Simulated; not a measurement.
## How fast states decay through Al3InAs4: band edges

PBE DFT, plane waves, PAW files.

The structure was built from a prototype and need not be the compound's stable phase.

The structure is monoclinic, space group Pm (No. 6). Conventional cell: a = 6.770 Å, b = 4.118 Å, c = 7.132 Å, α = 90.00°, β = 90.05°, γ = 90.00°. Nearest to Al lie 4 As at 2.45 to 2.51 Å. Nearest to Al lie 4 As at 2.47 to 2.51 Å. Nearest to Al lie 4 As at 2.50 to 2.51 Å. Nearest to In lie 4 As at 2.62 to 2.66 Å. Nearest to As lie 3 Al at 2.50 Å and 1 In at 2.66 Å. Nearest to As lie 4 Al at 2.51 Å. It derives from Al3GaN4. In for Ga, As for N in the Al3GaN4 structure of space group Pm. Farther neighbours are not listed.

This step gave:

| Item | Value |
| --- | --- |
| Fermi energy | 6.564 eV |
| gap on the k-mesh | 1.007 eV |
| gap on path | 1.007 eV, by band count; negative where bands overlap |
| direct gap on path | 1.007 eV |
| edge places on path | 0, 0 1/A along the path |

Levels at VBM (eV): -5.70, -5.55, -4.81, -3.53, -2.36, -2.10, -1.27, -1.12, -0.94, -0.32, -0.12, 0.00, 1.01, 1.26, 1.61, 2.61, 3.61, 3.73, 3.76, 4.13, 4.41.

What was run to get this?

The system, level and task follow from the heading and the kind of results. Meshes, cutoffs and thresholds can't be read from the results; these are the ones that the run used.

Input file input.yaml:

```yaml
crystal:
  lattice:
    - [6.7701651042, 0.0, -0.0005982461]
    - [0.0, 4.1183439943, 0.0]
    - [-0.0051526866, 0.0, 7.1317641573]
  atoms:
    - { symbol: Al, position: [0.4977840081, 0.5, 0.1675247044] }
    - { symbol: Al, position: [-0.0014022065, 0.5, 0.8379708255] }
    - { symbol: Al, position: [-0.0017752636, 0.0, 0.329093497] }
    - { symbol: In, position: [0.4955200033, 0.0, 0.6648079057] }
    - { symbol: As, position: [0.1027039228, 0.0, 0.6656288565] }
    - { symbol: As, position: [0.1277402494, 0.5, 0.1683997826] }
    - { symbol: As, position: [0.6336467161, 0.5, 0.8498220559] }
    - { symbol: As, position: [0.6293815704, 0.0, 0.3167533724] }
kpoints:
  mp_grid: { grid: [4, 6, 4] }
  band_path: { path: [VBM, CBM], npoints: 30 }
scf:
  occupations: { method: fixed }
hamiltonian:
  xc: pbe
output:
  eigenvalues: true
  write_potential: true
  write_density: true
  volumetric_format: npy
```

Command:

```sh
> dft run input.yaml --threads 2 --pin off --max-ram 4096MiB --backend cpu --events-out ev --progress --plain --runs-dir out
```

Cost of the run (SCF and bands, PBE, Al3InAs4, 8 atoms, k-mesh 4×6×4, cutoff 420 eV): 4.1 min of wall time on 2 threads of Arm Neoverse N1, shared host.

[Logs are printed without paths, hosts, clocks, repeated set-up lines and the standing remarks that a program may print on its own settings, such as how far it seeks lower states.]

[Hosts, paths, dates, database ids (printed as entryN), source tags and the programs' standing remarks are cut or masked in the printed files.]
